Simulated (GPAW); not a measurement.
# ethene-1,2-dithiol between two Ni chains: current against bias, fitted and tested on a withheld row

System: ethene-1,2-dithiol between two Ni chains, 16 Ni, 2 S, 2 H and 2 C in the cell. Cell as run: a = 9.355, b = 9.000, c = 39.088 Å, angles 90.0, 90.0, 90.0°, 22 atoms. From the study “Geometry or basis: what sets the conductance of ethene-1,2-dithiol between two Ni chains”.

Method: GPAW LCAO, PAW setups; relaxation of the junction within the symmetry of its start, lead ends held; GPAW LCAO, PAW setups; Landauer transmission from Green's functions with principal layers (ASE), zero bias (GPAW 26.7.0). Settings shared by all rows: DZP basis, PBE, grid spacing 0.18 Å, smearing width 0.1 eV, energies (-2, 2, 0.025) eV, broadening 0.0001 eV, 1×1×2 SCF mesh, 11 k-points along the leads, period 10.8 Å, temperature 300 K, collinear spin, starting moments on Ni, summing to 16 μB. The leads kept an estimated spacing and the cell its length, so the junction may be under some tension or compression. The geometry comes from the orbital basis, which tends to overbind, and kept the symmetry of the start, so a structure of lower symmetry may lie lower. Semilocal functionals put molecular levels too near the Fermi level, so such conductances usually come out too high, and chain electrodes have a sharper density of states than real ones. The currents use the zero-bias T(E) throughout, which holds only while the bias is small against the distance to the nearest feature. One magnetic start was tried; another order may lie lower.

Current through one cell, from the zero-bias transmission. not self-consistent under bias; the bias window is split evenly.

Results; the value marked ? is withheld:

| bias (V) | current (μA) |
| --- | --- |
| 0.1 | 1.15 |
| 0.2 | 2.14 |
| 0.5 | 5.97 |
| 1 | ? |
| 1.5 | 21.71 |
| 2 | 26.04 |

Q: Fit the rows given and predict the current at bias = 1 V.

**Law.** With a transmission fixed at zero bias and a window split evenly, the current is odd in the bias: the first term is the conductance and the next ones follow the change of the transmission across the window. In symbols, I = c1 V + c3 V³ + c5 V⁵, with current in μA.

**Fit.** Least squares on 5 rows gives c1 = 11.19, c3 = 2.7495 and c5 = -0.57304.

| bias (V) | computed | fit | computed − fit |
| --- | --- | --- | --- |
| 0.1 | 1.15 | 1.122 | 0.028 |
| 0.2 | 2.14 | 2.260 | -0.120 |
| 0.5 | 5.97 | 5.921 | 0.049 |
| 1.5 | 21.71 | 21.713 | -0.003 |
| 2 | 26.04 | 26.039 | 0.001 |

In this fit the linear term is a conductance of 0.144 G₀ (G₀ = 77.48 μS).

**Prediction.** At bias = 1 V the law predicts 13.366 μA. The computed value is 17.93 μA, 4.564 above the prediction (34.1 % of it). The row lies between fitted rows, so this is an interpolation. The miss is 77 times the rms residual of the fit, 0.059.

So the prediction fails: the law follows the fitted rows but not this one.

Run time: 15 min on 1 thread of Arm Neoverse V2, shared host (GPAW, transmission, PBE, LCAO, spin-polarised, Ni8HCS, 22 atoms, k-mesh 1×1×2, basis dzp, transverse mesh 1×1).

[Hosts, paths, dates, database ids (printed as entryN), source tags and the programs' standing remarks are cut or masked in the printed files.]
